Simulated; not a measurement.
# Simulated STM of Au(110)-(3x1)-Ge surface alloy, part 2 of 3

Aim: Tersoff-Hamann images and vacuum spectra of Au(110)-(3x1)-Ge surface alloy.

Plane-wave DFT, PBE-D3(BJ), built-in PAW (the session's first sound run).

So far, work function, upper face (eV): step 2 (relaxing the slab) 4.69.

## 3. Images and spectra

This step: plane-wave DFT, PBE-D3(BJ), built-in PAW; Tersoff-Hamann images.

In the Tersoff-Hamann model the current follows the density of the states between the Fermi level and the bias, at the tip's place. That density is a faint tail, so the mesh is dense, empty bands are added and converged tightly, and narrow windows give the spectrum.

Input file input.yaml:

```yaml
crystal:
  lattice:
    - [4.08, 0.0, 0.0]
    - [0.0, 8.6549870017, 0.0]
    - [0.0, 0.0, 23.0699913345]
  atoms:
    - { symbol: Au, position: [0.0, 1.7e-09, 0.3684440049] }
    - { symbol: Au, position: [0.0, 0.3333333317, 0.3684440049] }
    - { symbol: Au, position: [0.0, 0.6666666667, 0.3684440049] }
    - { symbol: Au, position: [0.5, 0.1666666667, 0.4309710259] }
    - { symbol: Au, position: [0.5, 0.5000000017, 0.4309710259] }
    - { symbol: Au, position: [0.5, 0.8333333317, 0.4309710259] }
    - { symbol: Au, position: [0.0, -0.0012486744, 0.494677664] }
    - { symbol: Au, position: [0.0, 0.3345820078, 0.494677664] }
    - { symbol: Au, position: [0.0, 0.6666666667, 0.4968981106] }
    - { symbol: Au, position: [0.5, 0.1666666667, 0.5611168653] }
    - { symbol: Au, position: [0.5, 0.5014864133, 0.5647476925] }
    - { symbol: Au, position: [0.5, 0.83184692, 0.5647476925] }
    - { symbol: Au, position: [0.0, 0.0014065316, 0.6198096772] }
    - { symbol: Au, position: [0.0, 0.3319268017, 0.6198096772] }
    - { symbol: Ge, position: [0.0, 0.6666666667, 0.6168546527] }
kpoints:
  mp_grid: { grid: [14, 8, 1] }
hamiltonian:
  xc: pbe
  dispersion: d3bj
scf:
  occupations: { method: fermi_dirac, width: 0.05 }
  convergence: { dr2_threshold: 1.0e-09 }
  n_extra_bands: 30
efield:
  axis: 3
  dipole_correction: true
  ramp_position: 0.97
  ramp_width: 0.06
output:
  band_densities:
    - { e_range: [-0.3, 0] }
    - { e_range: [-1.0, 0] }
    - { e_range: [-2.0, 0] }
    - { e_range: [0, 0.3] }
    - { e_range: [0, 1.0] }
    - { e_range: [0, 2.0] }
    - { e_range: [-2.0, -1.8] }
    - { e_range: [-1.8, -1.6] }
    - { e_range: [-1.6, -1.4] }
    - { e_range: [-1.4, -1.2] }
    - { e_range: [-1.2, -1.0] }
    - { e_range: [-1.0, -0.8] }
    - { e_range: [-0.8, -0.6] }
    - { e_range: [-0.6, -0.4] }
    - { e_range: [-0.4, -0.2] }
    - { e_range: [-0.2, 0.0] }
    - { e_range: [0.0, 0.2] }
    - { e_range: [0.2, 0.4] }
    - { e_range: [0.4, 0.6] }
    - { e_range: [0.6, 0.8] }
    - { e_range: [0.8, 1.0] }
    - { e_range: [1.0, 1.2] }
    - { e_range: [1.2, 1.4] }
    - { e_range: [1.4, 1.6] }
    - { e_range: [1.6, 1.8] }
    - { e_range: [1.8, 2.0] }
  band_residual_tolerance: 0.0001
  dos: { projected: true, e_range: [-5, 4] }
  write_potential: true
  write_density: true
  volumetric_format: npy
```

On the command line:

```console
> dft run input.yaml --threads 8 --pin off --max-ram 12288MiB --backend cpu --events-out ev --progress --plain --runs-dir out
```

Numbers of over 12 decimals in the logs are rounded to 6 here.

The program printed:

```text
[...]
Crystal: 15 atoms, lattice volume = 814.656 Å³
Basis set: ecut = 420 eV, 15869 PW (Γ)
Bands: 170, of which v1, the nominal top of the filled ones, is band 140 counted from 1 (139 counted from 0)
Symmetry: 4 space group operations
[...]
k-points: 40 of 112
[...]
SCF iter   1: F=—  HF=-188388.251630 eV  |F-HF|=—  |Δ(HF+E_count)|=         —  Δρ=1.96e-3  dr2=1.58e-1  ethr=1.77e-3  p=0.036 e·Å  D=7.89e-3 V/Å  ΔV_dip=-0.18 eV  dr2_dipole=7.08e-4  V_vac-E_F(+/−)=4.46/4.64 eV  ⟨swp⟩=7.3  Hψ=27728  notcnv=0  defer=396
[...]
SCF iter  10: F=-188388.280502 eV  HF=-188388.280502 eV  |F-HF|=9.31e-10  |Δ(HF+E_count)|=   8.06e-9  Δρ=1.88e-7  dr2=3.58e-10  ethr=1.00e-12  p=0.052 e·Å  D=1.15e-2 V/Å  ΔV_dip=-0.27 eV  dr2_dipole=1.36e-11  V_vac-E_F(+/−)=4.65/4.92 eV  ⟨swp⟩=21.6  Hψ=33136  notcnv=0
SCF 1 converged in 10 iterations: F = -188388.280502 eV  dr2 = 3.58e-10
[...]
SCF converged after 10 iterations
Free energy (F): -188388.280502 eV
[...]
Internal energy: -188388.239598 eV  (E = F + TS)
E sigma→0 (E₀):  -188388.260050 eV
Entropy (-TS):   -0.040904 eV (-2.727 meV/atom)
Fermi energy:    2.996179 eV
Dipole field:    D = 0.011489 V/Å  (p = 0.051726 e·Å, saw-weighted, corrected)
Work function:   Φ+ = 4.6522 eV   Φ− = 4.9173 eV
[...]
--- Band table (eV; the first three rows and the last of 40) ---
  k-point 0: bands = [... 136 lower, 1.2743, 1.3546, 2.1085, 2.5174, 3.0756, 4.3683, 4.6602, 4.9412, ... 26 higher]
  k-point 1: bands = [... 136 lower, 1.3283, 1.3555, 2.0271, 2.6454, 3.1610, 4.4320, 4.4447, 4.5737, ... 26 higher]
  k-point 2: bands = [... 136 lower, 1.3410, 1.8965, 1.9192, 2.8595, 3.4402, 3.7709, 4.2852, 4.6373, ... 26 higher]
  k-point 39: bands = [... 136 lower, 1.9860, 2.2925, 2.3912, 2.6757, 2.6981, 3.4176, 3.8486, 4.2849, ... 26 higher]
--- Band densities, each state counted as filled ---
  window                                       electrons  max residual (eV)  cut levels
  e_range: [-0.3, 0]                            1.553571             3.0e-6           0
  e_range: [-1, 0]                              5.089286             3.0e-6           0
  e_range: [-2, 0]                             18.107143             3.0e-6           0
  e_range: [0, 0.3]                             1.535714             3.3e-5           0
  e_range: [0, 1]                               5.214286             3.9e-5           0
  e_range: [0, 2]                              10.857143             3.9e-5           0
  e_range: [-2, -1.8]                           6.946429             2.2e-6           0
  e_range: [-1.8, -1.6]                         2.928571             2.1e-6           0
  e_range: [-1.6, -1.4]                         1.232143             2.2e-6           0
  e_range: [-1.4, -1.2]                         0.821429             2.0e-6           0
  e_range: [-1.2, -1]                           1.089286             2.1e-6           0
  e_range: [-1, -0.8]                           1.267857             2.2e-6           0
  e_range: [-0.8, -0.6]                         0.892857             2.2e-6           0
  e_range: [-0.6, -0.4]                         0.732143             2.1e-6           0
  e_range: [-0.4, -0.2]                         1.357143             2.2e-6           0
  e_range: [-0.2, 0]                            0.839286             3.0e-6           0
  e_range: [0, 0.2]                             1.196429             3.3e-5           0
  e_range: [0.2, 0.4]                           1.214286             3.4e-5           0
  e_range: [0.4, 0.6]                           1.125000             3.9e-5           0
  e_range: [0.6, 0.8]                           0.732143             3.3e-5           0
  e_range: [0.8, 1]                             0.946429             3.4e-5           0
  e_range: [1, 1.2]                             1.267857             3.5e-5           0
  e_range: [1.2, 1.4]                           1.321429             3.3e-5           0
  e_range: [1.4, 1.6]                           1.357143             3.5e-5           0
  e_range: [1.6, 1.8]                           0.839286             2.8e-5           0
  e_range: [1.8, 2]                             0.857143             3.0e-5           0
```

Elapsed: 2.6 min, on 8 threads of Arm Neoverse V1, shared host; peak memory 8.4 GiB.

This step gave:

```yaml
energy_at_zero_smearing: -188388.2601 eV
work_function_upper_face: 4.652 eV
work_function_lower_face: 4.917 eV
dipole_along_the_normal: 0.05173 e·Å
decay_constant_at_minus_0p3_v: 1.225 Å⁻¹
decay_constant_at_minus_1_v: 1.265 Å⁻¹
decay_constant_at_minus_2_v: 1.281 Å⁻¹
decay_constant_at_plus_0p3_v: 1.102 Å⁻¹
decay_constant_at_plus_1_v: 1.091 Å⁻¹
decay_constant_at_plus_2_v: 1.046 Å⁻¹
step_between_the_vacuum_levels: -0.2651 eV
```

Tip height over the top atom over a1 and a2. Constant current at the density 2.571e-05 e/Å^3, sample bias +0.3 V.

Values in Å, 12 rows by 16 columns, each cell a mean:
```
3.58 3.57 3.54 3.51 3.46 3.41 3.36 3.32 3.31 3.33 3.38 3.43 3.48 3.53 3.56 3.58
3.58 3.57 3.55 3.51 3.46 3.40 3.35 3.32 3.31 3.33 3.37 3.43 3.48 3.53 3.56 3.58
3.64 3.63 3.60 3.56 3.51 3.45 3.39 3.35 3.34 3.37 3.42 3.48 3.53 3.58 3.62 3.64
3.69 3.68 3.65 3.61 3.55 3.49 3.43 3.39 3.38 3.41 3.46 3.52 3.58 3.63 3.66 3.68
3.67 3.66 3.63 3.59 3.54 3.48 3.42 3.38 3.37 3.39 3.45 3.51 3.56 3.61 3.65 3.67
3.61 3.60 3.58 3.53 3.48 3.43 3.37 3.33 3.32 3.35 3.40 3.45 3.51 3.56 3.59 3.61
3.58 3.57 3.54 3.50 3.45 3.40 3.35 3.31 3.31 3.33 3.37 3.42 3.48 3.52 3.55 3.57
3.59 3.58 3.55 3.51 3.47 3.41 3.36 3.33 3.32 3.34 3.38 3.44 3.49 3.53 3.57 3.58
3.60 3.58 3.56 3.52 3.47 3.42 3.37 3.33 3.32 3.34 3.39 3.44 3.50 3.54 3.57 3.59
3.59 3.58 3.55 3.51 3.46 3.41 3.36 3.32 3.31 3.34 3.38 3.44 3.49 3.53 3.57 3.59
3.59 3.58 3.56 3.52 3.47 3.41 3.36 3.32 3.32 3.34 3.38 3.44 3.49 3.54 3.57 3.59
3.60 3.58 3.56 3.52 3.47 3.42 3.37 3.33 3.32 3.35 3.39 3.44 3.50 3.54 3.57 3.59
```
Columns: a1 from 0 to 0.967; rows upwards: a2 from 0 to 0.967.

Tip height over the top atom over a1 and a2. Constant current at the density 9.776e-05 e/Å^3, sample bias +1 V.

Ten even steps from '0' (3.25 Å) to '9' (3.65 Å), each cell a mean:
```
999988766543211111234566788999
999887765443211111234456778899
998887765432211111223456778889
888887665432211111223456678888
998887765433211111233456778889
999888765543221112234556788899
999988766543221112234566788999
999988766543221112234566788999
999888765543211111234556788899
998887765433211111233456778889
888887665432211111223456678888
998887765432211111223456778889
999888765443211111234456788899
999988766543211111234566788999
999988776543211111234567788999
999988765443211011234456788999
999887765432110001123456778899
998887665432100000123456678889
998887665432100000123456678889
999887765432110001123456778899
999988765543211011234556788999
999988776543211111234567788999
```
Columns: a1 from 0 to 0.967; rows upwards: a2 from 0 to 0.967.

Tip height over the top atom over a1 and a2. Constant current at the density 1.290e-05 e/Å^3, sample bias -0.3 V.

Ten even steps from '0' (3.09 Å) to '9' (3.69 Å), each cell a mean:
```
999888777665544444556677788899
998888776665544444556667788889
888887776655444444455667778888
888887776655444444455667778888
999888776655444344455667788899
999998877665444444456677889999
999998887665544444556678889999
999998887665544444556678889999
999998877665444444456677889999
999888776655444344455667788899
888887776655444444455667778888
888888776655444444455667788888
998888776665544444556667788889
999888777665544444556677788899
988888776655443334455667788888
888877766544332223344566777888
777776655432211111223455667777
777666544321100000112344566677
777666544322100000122344566677
777776655433211111233455667777
888877766544332223344566777888
998888776655443334455667788889
```
Columns: a1 from 0 to 0.967; rows upwards: a2 from 0 to 0.967.

Tip height over the top atom over a1 and a2. Constant current at the density 3.658e-05 e/Å^3, sample bias -1 V.

Values in Å, 12 rows by 16 columns, each cell a mean:
```
3.65 3.63 3.61 3.57 3.53 3.47 3.43 3.39 3.38 3.40 3.45 3.50 3.55 3.59 3.62 3.64
3.56 3.55 3.52 3.48 3.43 3.38 3.33 3.29 3.28 3.31 3.35 3.40 3.46 3.50 3.53 3.55
3.53 3.52 3.49 3.44 3.38 3.31 3.25 3.20 3.18 3.22 3.28 3.34 3.41 3.46 3.50 3.52
3.56 3.55 3.51 3.46 3.40 3.32 3.24 3.18 3.16 3.20 3.27 3.35 3.43 3.49 3.53 3.56
3.55 3.53 3.50 3.45 3.39 3.31 3.24 3.18 3.17 3.20 3.27 3.35 3.42 3.48 3.52 3.54
3.53 3.51 3.49 3.44 3.39 3.33 3.27 3.22 3.21 3.24 3.29 3.35 3.41 3.46 3.50 3.52
3.59 3.58 3.56 3.52 3.47 3.42 3.37 3.34 3.33 3.35 3.39 3.45 3.50 3.54 3.57 3.59
3.67 3.66 3.64 3.60 3.55 3.50 3.45 3.41 3.41 3.43 3.47 3.52 3.57 3.62 3.65 3.67
3.68 3.67 3.65 3.61 3.56 3.50 3.45 3.41 3.40 3.42 3.47 3.53 3.58 3.63 3.66 3.68
3.66 3.65 3.62 3.58 3.53 3.47 3.41 3.37 3.36 3.38 3.43 3.49 3.55 3.60 3.64 3.66
3.67 3.66 3.63 3.59 3.54 3.48 3.42 3.38 3.37 3.40 3.45 3.51 3.56 3.61 3.65 3.67
3.69 3.68 3.65 3.61 3.56 3.51 3.46 3.42 3.41 3.43 3.48 3.53 3.59 3.63 3.67 3.68
```
Columns: a1 from 0 to 0.967; rows upwards: a2 from 0 to 0.967.

Density over a1 and a2. Constant height 3.5 Å over the top atom, sample bias +1 V.

Values in units of 1e-4 e/Å³, 12 rows by 16 columns, each cell a mean:
```
1.3 1.3 1.2 1.1 1.0 0.8 0.7 0.7 0.7 0.7 0.8 0.9 1.0 1.1 1.2 1.3
1.2 1.2 1.1 1.0 0.9 0.8 0.7 0.7 0.7 0.7 0.8 0.9 1.0 1.1 1.2 1.2
1.3 1.2 1.2 1.0 0.9 0.8 0.7 0.7 0.7 0.7 0.8 0.9 1.0 1.1 1.2 1.3
1.3 1.3 1.2 1.1 1.0 0.9 0.8 0.7 0.7 0.7 0.8 0.9 1.0 1.2 1.3 1.3
1.3 1.3 1.2 1.1 1.0 0.8 0.8 0.7 0.7 0.7 0.8 0.9 1.0 1.1 1.2 1.3
1.2 1.2 1.1 1.0 0.9 0.8 0.7 0.7 0.7 0.7 0.8 0.9 1.0 1.1 1.2 1.2
1.3 1.2 1.2 1.1 0.9 0.8 0.7 0.7 0.7 0.7 0.8 0.9 1.0 1.1 1.2 1.3
1.4 1.3 1.2 1.1 1.0 0.8 0.7 0.7 0.7 0.7 0.8 0.9 1.0 1.2 1.3 1.3
1.3 1.3 1.2 1.1 1.0 0.8 0.7 0.7 0.6 0.7 0.8 0.9 1.0 1.1 1.3 1.3
1.3 1.2 1.2 1.0 0.9 0.8 0.7 0.6 0.6 0.7 0.7 0.8 1.0 1.1 1.2 1.3
1.3 1.3 1.2 1.1 0.9 0.8 0.7 0.6 0.6 0.7 0.7 0.9 1.0 1.1 1.2 1.3
1.4 1.3 1.2 1.1 1.0 0.8 0.7 0.7 0.7 0.7 0.8 0.9 1.0 1.2 1.3 1.3
```
Columns: a1 from 0 to 0.967; rows upwards: a2 from 0 to 0.967.

Table of local density of states 4 A over the top atom by energy, zero at the Fermi level; values in e/(Å³ eV):

```
energy (eV)  mean over the cell  over Ge (atom 15)  over Au (atom 13)
      -1.90              6.4e-6             9.5e-6             1.0e-5
      -1.70              7.1e-6             9.1e-6             9.8e-6
      -1.50              5.6e-6             6.6e-6             8.2e-6
      -1.30              4.1e-6             3.2e-6             6.5e-6
      -1.10              1.9e-5             4.6e-6             3.3e-5
      -0.90              1.5e-5             5.5e-6             2.6e-5
      -0.70              6.7e-6             5.1e-6             1.1e-5
      -0.50              6.2e-6             7.4e-6             1.1e-5
      -0.30              1.0e-5             1.6e-5             1.3e-5
      -0.10              1.3e-5             2.1e-5             1.8e-5
       0.10              2.8e-5             4.4e-5             3.1e-5
       0.30              3.7e-5             5.1e-5             4.4e-5
       0.50              4.4e-5             4.9e-5             6.0e-5
       0.70              2.2e-5             4.1e-5             2.5e-5
       0.90              3.4e-5             2.7e-5             5.6e-5
       1.10              9.4e-5             4.9e-5             1.6e-4
       1.30              8.3e-5             6.0e-5             1.4e-4
       1.50              8.1e-5             6.7e-5             1.4e-4
       1.70              5.2e-5             4.8e-5             8.2e-5
       1.90              4.3e-5             5.8e-5             5.5e-5
```

States from -0.3 to 0 eV. Planar mean of the window's density against height over the top atom:

```
height over the top atom (Å)  planar mean of the window's density (e/Å³)
                        1.50                                     0.00140
                        1.75                                      8.2e-4
                        2.00                                      4.6e-4
                        2.25                                      2.6e-4
                        2.50                                      1.4e-4
                        2.75                                      7.9e-5
                        3.00                                      4.3e-5
                        3.25                                      2.4e-5
                        3.50                                      1.3e-5
                        3.75                                      7.0e-6
                        4.00                                      3.8e-6
                        4.25                                      2.1e-6
                        4.50                                      1.1e-6
                        4.75                                      6.0e-7
                        5.00                                      3.3e-7
                        5.25                                      1.8e-7
                        5.50                                      9.6e-8
                        5.75                                      5.2e-8
                        6.00                                      2.8e-8
                        6.25                                      1.5e-8
                        6.50                                      8.4e-9
                        6.75                                      4.6e-9
                        7.00                                      2.5e-9
```

Projected DOS per atom over height of the atomic layer and energy from the Fermi level. Layers: Au3 Au3 Au3 Au3 GeAu2 from below.

Ten even steps from '0' (0.11 states/eV) to '9' (3.54 states/eV), each cell a mean:
```
00000
00000
00000
00000
00000
00000
00001
00000
00001
00000
00000
00000
00000
11101
97533
96456
85555
85656
64544
76765
55553
58584
```
Columns: height of the atomic layer (Å) from 8.5 to 14.3 (not evenly spaced); rows upwards: energy from the Fermi level (eV) from -4.97 to 3.92.

Band density in the cb plane at fractional x = 0.000, with atoms of Au and Ge within 0.2 Å of it.

Ten steps, logarithmic in the rise over the least value, from '0' (0.00 × 1e-2 Å⁻³) to '9' (3.95 × 1e-2 Å⁻³), each cell a mean:
```
01245657976435679875236898664310000000000000
01235656765334566654234566554210000000000000
01234555554334554544334444443210000000000000
01234555554334455544445555543210000000000000
01234555554334445554456677654210000000000000
01234556754334566655566778765321000000000000
01235657865335679865566667875321000000000000
01245668975335679975665647875421000000000000
01235657864334678865566668875321000000000000
01234556654334556655556778764310000000000000
01234555554334445554455666654210000000000000
01234555554334455544344555543210000000000000
01234556654334554544333444543210000000000000
01235657865334567764235677554210000000000000
01245668986435689875236898664310000000000000
01245778976335779765236897764310000000000000
01235667864334677654335776664310000000000000
01134566654324555443334555553210000000000000
00123455543323444333334555543210000000000000
00123455543323444333334555543210000000000000
01134566654334555443334665654210000000000000
01235677864335677654336786664310000000000000
01245778976335789775247897764310000000000000
```
Columns run along c (16.0 Å, from fractional 0.24 to 0.94 of the cell), rows up along b (8.7 Å). Atoms in or near the plane, at fractional coordinates: Au at (0.37, 0.00), Au at (0.37, 0.33), Au at (0.37, 0.67), Au at (0.49, 0.00), Au at (0.49, 0.33), Au at (0.50, 0.67), Au at (0.62, 0.00), Au at (0.62, 0.33), Ge at (0.62, 0.67).

Band density in the cb plane at fractional x = 0.000, with atoms of Au and Ge within 0.2 Å of it.

Values in units of 1e-2 Å⁻³, 12 rows by 16 columns, each cell a mean:
```
0.1 1.2 4.0 4.3 0.7 4.5 5.0 0.7 4.8 4.4 0.9 0.1 0.0 0.0 0.0 0.0
0.1 0.6 1.5 1.1 0.5 1.1 1.1 0.7 1.3 1.5 0.4 0.0 0.0 0.0 0.0 0.0
0.1 0.5 1.6 1.4 0.4 1.4 1.6 1.2 2.6 3.0 0.6 0.1 0.0 0.0 0.0 0.0
0.1 0.6 2.6 3.4 0.5 4.4 6.0 1.6 1.6 4.6 1.2 0.1 0.0 0.0 0.0 0.0
0.1 0.5 2.3 2.7 0.5 3.6 4.5 1.5 2.2 4.6 1.1 0.1 0.0 0.0 0.0 0.0
0.1 0.4 1.4 1.1 0.4 1.0 1.2 1.0 2.2 2.3 0.5 0.0 0.0 0.0 0.0 0.0
0.1 0.7 1.9 1.5 0.5 1.5 1.5 0.6 1.4 1.9 0.5 0.1 0.0 0.0 0.0 0.0
0.1 1.4 5.1 5.9 0.8 6.1 6.4 0.8 6.9 5.3 1.1 0.1 0.0 0.0 0.0 0.0
0.1 1.3 4.2 4.6 0.8 5.0 4.0 0.8 6.0 3.6 1.0 0.1 0.0 0.0 0.0 0.0
0.1 0.7 1.7 1.2 0.5 1.0 0.9 0.5 1.4 1.6 0.5 0.1 0.0 0.0 0.0 0.0
0.1 0.8 2.1 1.6 0.5 1.6 1.3 0.5 2.0 1.8 0.6 0.1 0.0 0.0 0.0 0.0
0.1 1.5 5.2 6.2 0.8 6.5 5.6 0.9 7.7 4.6 1.1 0.1 0.0 0.0 0.0 0.0
```
Columns run along c (16.0 Å, from fractional 0.24 to 0.94 of the cell), rows up along b (8.7 Å). Atoms in or near the plane, at fractional coordinates: Au at (0.37, 0.00), Au at (0.37, 0.33), Au at (0.37, 0.67), Au at (0.49, 0.00), Au at (0.49, 0.33), Au at (0.50, 0.67), Au at (0.62, 0.00), Au at (0.62, 0.33), Ge at (0.62, 0.67).

Band density in the cb plane at fractional x = 0.000, with atoms of Au and Ge within 0.2 Å of it.

Ten even steps from '0' (-0.04 Å⁻³) to '9' (0.72 Å⁻³), each cell a mean:
```
00001245953101456531002453210000000000000000
00000113631000124210001132110000000000000000
00000011110000011100000011000000000000000000
00000000000000000000000000000000000000000000
00000001110000001100000111100000000000000000
00000013421000123210000111110000000000000000
00000114731000135310000001110000000000000000
00000113731000136410000001210000000000000000
00000114631000135310000011110000000000000000
00000012321000112210000111100000000000000000
00000001100000000000000011000000000000000000
00000000000000000000000000000000000000000000
00000011210000011100000111000000000000000000
00000124731001135210001232110000000000000000
00001246964101467641013453210000000000000000
00001256964101467641013463310000000000000000
00000124731001135310001232110000000000000000
00000112210000012100000111100000000000000000
00000000100000000000000000000000000000000000
00000001100000000000000000000000000000000000
00000112321000112100001111100000000000000000
00001125842001235321001342210000000000000000
00001257974101578751013564310000000000000000
```
Columns run along c (16.0 Å, from fractional 0.24 to 0.94 of the cell), rows up along b (8.7 Å). Atoms in or near the plane, at fractional coordinates: Au at (0.37, 0.00), Au at (0.37, 0.33), Au at (0.37, 0.67), Au at (0.49, 0.00), Au at (0.49, 0.33), Au at (0.50, 0.67), Au at (0.62, 0.00), Au at (0.62, 0.33), Ge at (0.62, 0.67).

By hand: a state at energy E under a flat barrier decays with κ = 0.512 √(barrier in eV) Å⁻¹. For the window at +0.3 V the mean barrier is 4.65 − (+0.15) = 4.50 eV, so κ = 1.09 Å⁻¹ for states at the zone centre; the fit gives 1.10 Å⁻¹. The two agree.

Over the biases and setpoints the corrugation runs from 0.40 to 0.61 Å.

[end of part 2 of 3]

[Logs are printed without paths, hosts, clocks, repeated set-up lines and the standing remarks that a program may print on its own settings, such as how far it seeks lower states.]

[Hosts, paths, dates, database ids (printed as entryN), source tags and the programs' standing remarks are cut or masked in the printed files.]
